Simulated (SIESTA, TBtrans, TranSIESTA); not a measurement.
**3 atomic layers of Ge(001) between CoSi2(001) leads (relaxed at zero bias, lead layers held): electron transport**

Which level of theory is enough for the transmission of 3 atomic layers of Ge(001) between CoSi2(001) leads (relaxed at zero bias, lead layers held)? The current runs along the third cell vector; the first and last atoms are layers of the leads.

Calculated with SIESTA 5.4.2, TranSIESTA 5.4.2 and TBtrans 5.4.2; PBE, numerical atomic orbitals (DZP), PseudoDojo norm-conserving files converted to PSML; other levels are named step by step, in the first sound run; inputs show where later runs differ.

Most raw output is cut from this account.

## (1) The structure

The cell holds 41 atoms: 12 Co, 26 Si and 3 Ge. Its edges and angles: a = 3.818 Å, b = 3.818 Å, c = 38.342 Å, α = 90.0°, β = 90.0°, γ = 90.0°. Regions: left electrode layer, 12 atoms (4 Co and 8 Si); scattering region, 17 atoms (4 Co, 10 Si and 3 Ge); right electrode layer, 12 atoms (4 Co and 8 Si). The structure's axis is c.

## (2) Relaxing the channel

The cell was put together by a script, and a conductance hangs on how the channel binds, so the channel relaxes first, in a cell of fixed length. The input lists the atoms that are held; the electrode layers are among them, since they must match the electrode run.

Input file RELAX.fdf:

```
SystemLabel RELAX
NumberOfAtoms 41
NumberOfSpecies 3
%block ChemicalSpeciesLabel
  1 27 Co
  2 14 Si
  3 32 Ge
%endblock ChemicalSpeciesLabel
LatticeConstant 1.0 Ang
%block LatticeVectors
  3.818377 0.000000 0.000000
  0.000000 3.818377 0.000000
  0.000000 0.000000 38.342000
%endblock LatticeVectors
AtomicCoordinatesFormat Ang
%block AtomicCoordinatesAndAtomicSpecies
  0.000000 0.000000 0.675000 1
  1.909188 0.000000 2.025000 2
  0.000000 1.909188 2.025000 2
  1.909188 1.909188 3.375000 1
  1.909188 0.000000 4.725000 2
  0.000000 1.909188 4.725000 2
  0.000000 0.000000 6.075000 1
  1.909188 0.000000 7.425000 2
  0.000000 1.909188 7.425000 2
  1.909188 1.909188 8.775000 1
  1.909188 0.000000 10.125000 2
  0.000000 1.909188 10.125000 2
  0.000000 0.000000 11.475000 1
  1.909188 0.000000 12.825000 2
  0.000000 1.909188 12.825000 2
  1.909188 1.909188 14.175000 1
  1.909188 0.000000 15.525000 2
  0.000000 1.909188 15.525000 2
  0.000000 0.000000 16.975000 3
  1.909188 0.000000 18.496000 3
  1.909188 1.909188 20.017000 3
  1.909188 0.000000 21.467000 2
  0.000000 1.909188 21.467000 2
  0.000000 0.000000 22.817000 1
  1.909188 0.000000 24.167000 2
  0.000000 1.909188 24.167000 2
  1.909188 1.909188 25.517000 1
  1.909188 0.000000 26.867000 2
  0.000000 1.909188 26.867000 2
  0.000000 0.000000 28.217000 1
  1.909188 0.000000 29.567000 2
  0.000000 1.909188 29.567000 2
  1.909188 1.909188 30.917000 1
  1.909188 0.000000 32.267000 2
  0.000000 1.909188 32.267000 2
  0.000000 0.000000 33.617000 1
  1.909188 0.000000 34.967000 2
  0.000000 1.909188 34.967000 2
  1.909188 1.909188 36.317000 1
  1.909188 0.000000 37.667000 2
  0.000000 1.909188 37.667000 2
%endblock AtomicCoordinatesAndAtomicSpecies
XC.Functional GGA
XC.Authors PBE
PAO.BasisSize DZP
PAO.EnergyShift 0.01 Ry
PAO.SplitNorm 0.15
Mesh.Cutoff 250 Ry
ElectronicTemperature 800 K
Spin non-polarized
MaxSCFIterations 70
SCF.MustConverge true
SCF.DM.Tolerance 0.001
SCF.H.Tolerance 0.01 eV
SCF.Mixer.Method Pulay
SCF.Mixer.Weight 0.05
SCF.Mixer.History 10
WriteMullikenPop 1
%block kgrid.MonkhorstPack
  5 0 0 0.0
  0 5 0 0.0
  0 0 1 0.0
%endblock kgrid.MonkhorstPack
Diag.ParallelOverK true
MD.TypeOfRun Broyden
MD.Steps 16
MD.MaxForceTol 0.08 eV/Ang
MD.MaxDispl 0.15 Ang
Geometry.Must.Converge false
WriteForces true
WriteMDXmol true
%block Geometry.Constraints
  atom [1 -- 12]
  atom [30 -- 41]
%endblock Geometry.Constraints
```

On the command line:

```console
$ OMP_NUM_THREADS=1 mpirun -n 4 siesta RELAX.fdf > relax.out
```

Wall time 23 min (4 MPI ranks of Arm Neoverse V1, shared host); peak memory 1.7 GiB.

The steps of the relaxation:

```tsv
step	energy less that of the first step (eV)
1	0.0000
2	-0.5167
3	-0.8519
5	-1.0302
6	-1.1254
7	-1.1199
8	-1.1436
10	-1.2622
11	-1.2697
12	-1.2723
```

The atoms that moved most (Å):

```tsv
atom	dx	dy	dz	length
Si22	0.000	0.000	0.394	0.394
Si17	0.000	0.000	-0.372	0.372
Si23	0.000	0.000	0.234	0.234
Si18	0.000	0.000	-0.220	0.220
Si25	0.000	0.000	0.211	0.211
Si26	0.000	0.000	0.186	0.186
Si14	0.000	0.000	-0.169	0.169
Co24	0.000	0.000	0.153	0.153
```

Numbers from this step:

```
free energy                            : -60251.8743 eV
Fermi energy                           : -4.584 eV
orbitals                               : 620
largest force component on a free atom : 0.05795 eV/Å
geometry steps                         : 13
```

The path lists 10 of the run's 13 geometries, picked evenly, with step numbers rebuilt afterwards that can be off by one. From the first geometry to the last the energy changes by -1.27 eV.

## (3) The electrode

This step: PBE, numerical atomic orbitals (DZP), PseudoDojo norm-conserving files converted to PSML; periodic bulk run (SIESTA 5.4.2).

System of this step: principal layer of the lead. The structure is cubic, space group Fm-3m (No. 225). The conventional cell has a = 5.400 Å, b = 5.400 Å, c = 5.400 Å, α = 90.00°, β = 90.00°, γ = 90.00°. Nearest to Co lie 8 Si at 2.34 Å. Si has 4 Co at 2.34 Å nearest. Farther neighbours are not listed.

First the electrode alone: a periodic run of one principal layer, saved for the self-energies. Its Fermi level is the reference for all that follows.

Input file ELEC.fdf:

```
SystemLabel ELEC
NumberOfAtoms 12
NumberOfSpecies 3
%block ChemicalSpeciesLabel
  1 27 Co
  2 14 Si
  3 32 Ge
%endblock ChemicalSpeciesLabel
LatticeConstant 1.0 Ang
%block LatticeVectors
  3.818377 0.000000 0.000000
  0.000000 3.818377 0.000000
  0.000000 0.000000 10.800000
%endblock LatticeVectors
AtomicCoordinatesFormat Ang
%block AtomicCoordinatesAndAtomicSpecies
  0.000000 0.000000 0.675000 1
  1.909188 0.000000 2.025000 2
  0.000000 1.909188 2.025000 2
  1.909188 1.909188 3.375000 1
  1.909188 0.000000 4.725000 2
  0.000000 1.909188 4.725000 2
  0.000000 0.000000 6.075000 1
  1.909188 0.000000 7.425000 2
  0.000000 1.909188 7.425000 2
  1.909188 1.909188 8.775000 1
  1.909188 0.000000 10.125000 2
  0.000000 1.909188 10.125000 2
%endblock AtomicCoordinatesAndAtomicSpecies
XC.Functional GGA
XC.Authors PBE
PAO.BasisSize DZP
PAO.EnergyShift 0.01 Ry
PAO.SplitNorm 0.15
Mesh.Cutoff 300 Ry
ElectronicTemperature 300 K
Spin non-polarized
MaxSCFIterations 200
SCF.MustConverge true
SCF.DM.Tolerance 0.0001
SCF.H.Tolerance 0.001 eV
SCF.Mixer.Method Pulay
SCF.Mixer.Weight 0.05
SCF.Mixer.History 10
WriteMullikenPop 1
%block kgrid.MonkhorstPack
  8 0 0 0.0
  0 8 0 0.0
  0 0 10 0.0
%endblock kgrid.MonkhorstPack
Diag.ParallelOverK true
TS.HS.Save true
TS.DE.Save true
```

On the command line:

```console
$ OMP_NUM_THREADS=1 mpirun -n 4 siesta ELEC.fdf > dzp.lead.out
```

It took 57 s on 4 MPI ranks; peak memory 0.94 GiB.

Numbers from this step:

* free energy: -17578.6028 eV
* Fermi energy: -4.790 eV
* orbitals: 180
* largest coupling past the next principal layer: 0 eV

SIESTA lists orbital radii in bohr. The longest on the lead's atoms, 6.84 bohr, is 3.62 Å, so two such orbitals overlap up to 7.24 Å; the nearest atoms of layers two apart are 12.30 Å apart. The projectors of the pseudopotentials let the Hamiltonian reach a little farther than the overlap.

A principal layer may touch only the next one. The stored Hamiltonian has no element past the next layer.

## (4) The junction at zero bias

This step: PBE, numerical atomic orbitals (DZP), PseudoDojo norm-conserving files converted to PSML; open system by non-equilibrium Green functions (TranSIESTA 5.4.2).

System of this step: 3 atomic layers of Ge(001) between CoSi2(001) leads as built, then relaxed. The cell holds 41 atoms: 12 Co, 26 Si and 3 Ge. Cell: a = 3.818 Å, b = 3.818 Å, c = 38.342 Å, α = 90.0°, β = 90.0°, γ = 90.0°. Regions: left electrode layer, 12 atoms (4 Co and 8 Si); scattering region, 17 atoms (4 Co, 10 Si and 3 Ge); right electrode layer, 12 atoms (4 Co and 8 Si). The structure's axis is c.

Now the junction itself. A periodic cycle gives a start, then the density is found from Green functions with open boundaries, summed on a complex contour that starts below the deepest valence shell.

Input file DEV.fdf:

```
SystemLabel DEV
NumberOfAtoms 41
NumberOfSpecies 3
%block ChemicalSpeciesLabel
  1 27 Co
  2 14 Si
  3 32 Ge
%endblock ChemicalSpeciesLabel
LatticeConstant 1.0 Ang
%block LatticeVectors
  3.818377 0.000000 0.000000
  0.000000 3.818377 0.000000
  0.000000 0.000000 38.342000
%endblock LatticeVectors
AtomicCoordinatesFormat Ang
%block AtomicCoordinatesAndAtomicSpecies
  0.000000 0.000000 0.675000 1
  1.909188 0.000000 2.025000 2
  0.000000 1.909188 2.025000 2
  1.909188 1.909188 3.375000 1
  1.909188 0.000000 4.725000 2
  0.000000 1.909188 4.725000 2
  0.000000 0.000000 6.075000 1
  1.909188 0.000000 7.425000 2
  0.000000 1.909188 7.425000 2
  1.909188 1.909188 8.775000 1
  1.909188 0.000000 10.125000 2
  0.000000 1.909188 10.125000 2
  -0.000000 -0.000000 11.422092 1
  1.909188 -0.000000 12.656108 2
  -0.000000 1.909188 12.679034 2
  1.909189 1.909189 14.043621 1
  1.909188 -0.000000 15.153031 2
  -0.000000 1.909188 15.305449 2
  -0.000001 -0.000000 16.914918 3
  1.909188 -0.000000 18.499307 3
  1.909187 1.909188 20.085656 3
  1.909189 -0.000000 21.861045 2
  -0.000001 1.909188 21.701229 2
  -0.000000 -0.000000 22.969974 1
  1.909189 -0.000000 24.378204 2
  0.000000 1.909188 24.352651 2
  1.909189 1.909188 25.618774 1
  1.909189 -0.000000 26.954309 2
  0.000000 1.909188 26.939335 2
  0.000000 0.000000 28.217000 1
  1.909188 0.000000 29.567000 2
  0.000000 1.909188 29.567000 2
  1.909188 1.909188 30.917000 1
  1.909188 0.000000 32.267000 2
  0.000000 1.909188 32.267000 2
  0.000000 0.000000 33.617000 1
  1.909188 0.000000 34.967000 2
  0.000000 1.909188 34.967000 2
  1.909188 1.909188 36.317000 1
  1.909188 0.000000 37.667000 2
  0.000000 1.909188 37.667000 2
%endblock AtomicCoordinatesAndAtomicSpecies
XC.Functional GGA
XC.Authors PBE
PAO.BasisSize DZP
PAO.EnergyShift 0.01 Ry
PAO.SplitNorm 0.15
Mesh.Cutoff 300 Ry
ElectronicTemperature 300 K
Spin non-polarized
MaxSCFIterations 200
SCF.MustConverge true
SCF.DM.Tolerance 0.002
SCF.H.Tolerance 0.03 eV
TS.SCF.DM.Tolerance 0.0001
TS.SCF.H.Tolerance 2.205e-04 Ry
SCF.Mixer.Method Pulay
SCF.Mixer.Weight 0.05
SCF.Mixer.History 10
WriteMullikenPop 1
%block kgrid.MonkhorstPack
  8 0 0 0.0
  0 8 0 0.0
  0 0 2 0.0
%endblock kgrid.MonkhorstPack
%block TS.Elecs
  Left
  Right
%endblock TS.Elecs
%block TS.Elec.Left
  HS ELEC.TSHS
  DM-init bulk
  chemical-potential Left
  semi-inf-direction -A3
  electrode-position 1
  bulk true
  Eta 0.0001 eV
  Out-of-core true
  tbt.Out-of-core false
%endblock TS.Elec.Left
%block TS.Elec.Right
  HS ELEC.TSHS
  DM-init bulk
  chemical-potential Right
  semi-inf-direction +A3
  electrode-position end -1
  bulk true
  Eta 0.0001 eV
  Out-of-core true
  tbt.Out-of-core false
%endblock TS.Elec.Right
%block TS.ChemPots
  Left
  Right
%endblock TS.ChemPots
%block TS.ChemPot.Left
  mu V/2
  contour.eq
    begin
      C-Left
      T-Left
    end
%endblock TS.ChemPot.Left
%block TS.Contour.C-Left
  part circle
  from -120.0 eV + V/2 to -10 kT + V/2
  points 40
  method g-legendre
%endblock TS.Contour.C-Left
%block TS.Contour.T-Left
  part tail
  from prev to inf
  points 10
  method g-fermi
%endblock TS.Contour.T-Left
%block TS.ChemPot.Right
  mu -V/2
  contour.eq
    begin
      C-Right
      T-Right
    end
%endblock TS.ChemPot.Right
%block TS.Contour.C-Right
  part circle
  from -120.0 eV - V/2 to -10 kT - V/2
  points 40
  method g-legendre
%endblock TS.Contour.C-Right
%block TS.Contour.T-Right
  part tail
  from prev to inf
  points 10
  method g-fermi
%endblock TS.Contour.T-Right
TS.Elecs.Neglect.Principal true
TS.Contours.Eq.Pole 2.5 eV
%block TS.Contours.nEq
  neq
%endblock TS.Contours.nEq
%block TS.Contour.nEq.neq
  part line
  from -|V|/2 - 5 kT to |V|/2 + 5 kT
  delta 0.02 eV
  method mid-rule
%endblock TS.Contour.nEq.neq
Diag.ParallelOverK true
SaveElectrostaticPotential true
DM.UseSaveDM true
SolutionMethod transiesta
TS.Voltage 0 eV
TS.SCF.dQ.Converge false
TS.Contours.nEq.Eta 0.005 eV
```

On the command line:

```console
$ OMP_NUM_THREADS=1 mpirun -n 4 siesta DEV.fdf > dzp.scf0.out
```

It took 21 min on 4 MPI ranks; peak memory 1.7 GiB.

This step gave:

* orbitals: 620
* excess charge of the open region: -0.0112 e

The open region is not held to a fixed charge; it ends 0.011 electron under neutrality, which is small.

## (5) Transmission at zero bias

This step: PBE, numerical atomic orbitals (DZP), PseudoDojo norm-conserving files converted to PSML; open system by non-equilibrium Green functions (TBtrans 5.4.2).

T(E) comes from the Green function of the saved Hamiltonian with both leads attached, energy by energy.

Input file TBT.fdf:

```
TS.Voltage 0 eV
%block TBT.k
  14 0 0 0.0
  0 14 0 0.0
  0 0 1 0.0
%endblock TBT.k
%block TBT.Contour.line
  from -0.62 eV to 0.62 eV
  delta 0.04 eV
  method mid-rule
%endblock TBT.Contour.line
TBT.T.Bulk true
TBT.DOS.Gf true
TBT.T.Eig 0
TBT.Elecs.Eta 0.0001 eV
%include DEV.fdf
```

On the command line:

```console
$ OMP_NUM_THREADS=1 mpirun -n 4 tbtrans TBT.fdf > dzp.tbt0.out
```

Wall time 6.7 min (4 MPI ranks); peak memory 0.29 GiB.

This step gave:

- transmission at the Fermi level: 0.4895
- open channels of the lead: 1.545
- conductance: 0.4879 G₀
- conductance per area: 2.59e14 S/m²

One spin. Transmission against energy, zero at the Fermi level:

energy (eV), transmission and a bar from the least value:
```
   -0.600      0.501 ###################
   -0.560      0.542 #########################
   -0.520      0.558 ############################
   -0.480      0.557 ###########################
   -0.440      0.558 ###########################
   -0.400      0.572 ##############################
   -0.360      0.573 ##############################
   -0.320      0.566 #############################
   -0.280      0.558 ############################
   -0.240      0.563 ############################
   -0.200      0.539 #########################
   -0.160      0.504 ###################
   -0.120      0.490 #################
   -0.080      0.478 ###############
   -0.040      0.480 ###############
    0.000      0.489 #################
    0.040      0.488 ################
    0.080      0.506 ###################
    0.120      0.520 ######################
    0.160      0.503 ###################
    0.200      0.482 ################
    0.240      0.475 ##############
    0.280      0.486 ################
    0.320      0.478 ###############
    0.360      0.459 ############
    0.400      0.453 ###########
    0.440      0.450 ##########
    0.480      0.406 ###
    0.520      0.390 #
    0.560      0.385 
    0.600      0.393 #
```

At the mean Fermi level; k in fractions of b1, b2. Transmission by k, the first 40 of 100 rows:

```tsv
k1	k2	weight	t
-0.4286	0	0.0102	2.49e-5
-0.3571	0	0.0102	0.6083
-0.2857	0	0.0102	0.4594
-0.2143	0	0.0102	1.13
-0.1429	0	0.0102	1.847
-0.07143	0	0.0102	1.973
0	0	0.005102	1.959
0.5	0	0.005102	4.36e-4
-0.4286	0.07143	0.0102	0.01728
-0.3571	0.07143	0.0102	0.4955
-0.2857	0.07143	0.0102	0.801
-0.2143	0.07143	0.0102	1.206
-0.1429	0.07143	0.0102	1.463
-0.07143	0.07143	0.0102	1.875
0	0.07143	0.0102	1.988
0.07143	0.07143	0.0102	1.875
0.1429	0.07143	0.0102	1.463
0.2143	0.07143	0.0102	1.206
0.2857	0.07143	0.0102	0.801
0.3571	0.07143	0.0102	0.4955
0.4286	0.07143	0.0102	0.01728
0.5	0.07143	0.0102	4.95e-4
-0.4286	0.1429	0.0102	0.05643
-0.3571	0.1429	0.0102	0.01523
-0.2857	0.1429	0.0102	0.9211
-0.2143	0.1429	0.0102	1.233
-0.1429	0.1429	0.0102	1.425
-0.07143	0.1429	0.0102	1.406
0	0.1429	0.0102	1.758
0.07143	0.1429	0.0102	1.406
0.1429	0.1429	0.0102	1.425
0.2143	0.1429	0.0102	1.233
0.2857	0.1429	0.0102	0.9211
0.3571	0.1429	0.0102	0.01523
0.4286	0.1429	0.0102	0.05643
0.5	0.1429	0.0102	1.41e-10
-0.4286	0.2143	0.0102	4.65e-10
-0.3571	0.2143	0.0102	0.1168
-0.2857	0.2143	0.0102	0.2066
-0.2143	0.2143	0.0102	0.9168
```

Mulliken DOS an atom, one spin over height of the atomic layer and energy from the Fermi level.

Ten even steps from '_' (0.05 states/eV) to '@' (0.94 states/eV), each cell a mean:
```
________________________
________________________
..______________________
..______________________
..__________________..__
..__________________..__
..__..__________..__..__
..__..__________..__..__
::__..__________..__..__
::__..__________..__..__
::__..............__::__
::__..__________..__::__
--__..__________..__::__
--__..__________..__::__
--__..__________..__::__
==__..__________..__--__
++__..__________..__--__
**__::__________..__==..
**__::__________..__==..
##..::__________..__++..
@@..::__________::__**..
@@..::__________..__**..
```
Columns: height of the atomic layer (Å) from 11.4 to 26.9 (not evenly spaced); rows upwards: energy from the Fermi level (eV) from -0.6 to 0.6.

One spin. Table of open channels of the lead by energy, zero at the Fermi level:

```tsv
energy (eV)	open channels of the lead
-0.600	2.08
-0.560	2.28
-0.480	2.24
-0.440	2.09
-0.360	1.99
-0.320	1.89
-0.240	1.69
-0.200	1.65
-0.160	1.61
-0.080	1.50
-0.040	1.54
0.000	1.54
0.040	1.54
0.080	1.54
0.160	1.36
0.200	1.28
0.240	1.24
0.320	1.18
0.360	1.18
0.440	1.16
0.480	1.16
0.560	1.08
0.600	0.913
```

One spin; device region. Table of density of states, device by energy, zero at the Fermi level; read off at these points:

```tsv
energy (eV)	density of states, device (states/eV)
-0.600	3.60
-0.560	3.87
-0.520	3.57
-0.480	3.26
-0.440	3.10
-0.400	3.01
-0.360	2.97
-0.320	2.81
-0.280	2.48
-0.240	2.42
-0.200	2.44
-0.160	2.30
-0.120	2.12
-0.080	2.05
-0.040	2.02
0.000	3.10
0.040	2.51
0.080	2.10
0.120	2.20
0.160	1.98
0.200	1.91
0.240	1.90
0.280	1.83
0.320	1.72
0.360	1.58
0.400	1.60
0.440	1.90
0.480	1.79
0.520	1.49
0.560	1.42
0.600	1.34
```

The conductance is 0.488 G0. By hand: With G0 = 2e²/h = 77.48 µS, G = 0.488 × 77.48 µS = 37.8 µS, a resistance of 26.5 kΩ a cell. Per area that is a resistance of 0.00386 Ω µm², or 2.63 fΩ m² once the contact resistance of the lead's 1.539 channels (thermal mean) is taken off.

## (6) Self-consistent junction, 0 V, case periodic cell

This step: PBE, numerical atomic orbitals (DZP), PseudoDojo norm-conserving files converted to PSML; periodic run of the junction (SIESTA 5.4.2).

Changed here: periodic cell. A periodic run needs no contour and no self-energies in its cycle; at zero bias it agrees with the open one where the leads screen well.

DEV.fdf, as its differences from that of step 4:

```diff
@@ -68,6 +68,4 @@
 SCF.MustConverge true
-SCF.DM.Tolerance 0.002
-SCF.H.Tolerance 0.03 eV
-TS.SCF.DM.Tolerance 0.0001
-TS.SCF.H.Tolerance 2.205e-04 Ry
+SCF.DM.Tolerance 0.0001
+SCF.H.Tolerance 0.001 eV
 SCF.Mixer.Method Pulay
@@ -165,5 +163,3 @@
 DM.UseSaveDM true
-SolutionMethod transiesta
-TS.Voltage 0 eV
-TS.SCF.dQ.Converge false
-TS.Contours.nEq.Eta 0.005 eV
+SolutionMethod diagon
+TS.HS.Save true
```

On the command line:

```console
$ OMP_NUM_THREADS=1 mpirun -n 4 siesta DEV.fdf > periodic.scf0.out
```

Run time: 10 min. Hardware: 4 MPI ranks; peak memory 1.7 GiB.

Counted from each run's Fermi level, the end layer's on-site energies lie 0.059 eV from those of the bulk electrode, a step that scatters a little.

## (7) T(E) at 0 V, case periodic cell

This step: PBE, numerical atomic orbitals (DZP), PseudoDojo norm-conserving files converted to PSML; Hamiltonian of the periodic cell between leads' self-energies (TBtrans 5.4.2).

TBT.fdf, as its differences from that of step 5:

```diff
@@ -1,2 +1,3 @@
 TS.Voltage 0 eV
+TBT.HS DEV.TSHS
 %block TBT.k
```

On the command line:

```console
$ OMP_NUM_THREADS=1 mpirun -n 4 tbtrans TBT.fdf > periodic.tbt0.out
```

Wall time 6.8 min (4 MPI ranks); peak memory 0.29 GiB.

One spin. Transmission against energy, zero at the Fermi level:

energy (eV), transmission and a bar from the least value:
```
   -0.600      0.485 #################
   -0.560      0.540 #########################
   -0.480      0.569 #############################
   -0.440      0.561 ############################
   -0.400      0.573 ##############################
   -0.360      0.558 ############################
   -0.320      0.558 ############################
   -0.240      0.525 #######################
   -0.200      0.480 #################
   -0.160      0.468 ###############
   -0.080      0.461 ##############
   -0.040      0.466 ###############
    0.000      0.468 ###############
    0.040      0.471 ###############
    0.080      0.501 ####################
    0.160      0.482 #################
    0.200      0.467 ###############
    0.240      0.475 ################
    0.320      0.447 ############
    0.360      0.441 ###########
    0.440      0.428 #########
    0.480      0.392 ####
    0.560      0.403 ######
    0.600      0.364
```

The conductance is 0.470 G0, 3.6 % under that of the case PBE, DZP. Per area that is a resistance of 0.00400 Ω µm², or 2.78 fΩ m² once the contact resistance of the lead's 1.539 channels (thermal mean) is taken off.

[end of part 1 of 2]

[Logs are printed without paths, hosts, clocks, repeated set-up lines and the standing remarks that a program may print on its own settings, such as how far it seeks lower states.]

[Hosts, paths, dates, database ids (printed as entryN), source tags and the programs' standing remarks are cut or masked in the printed files.]
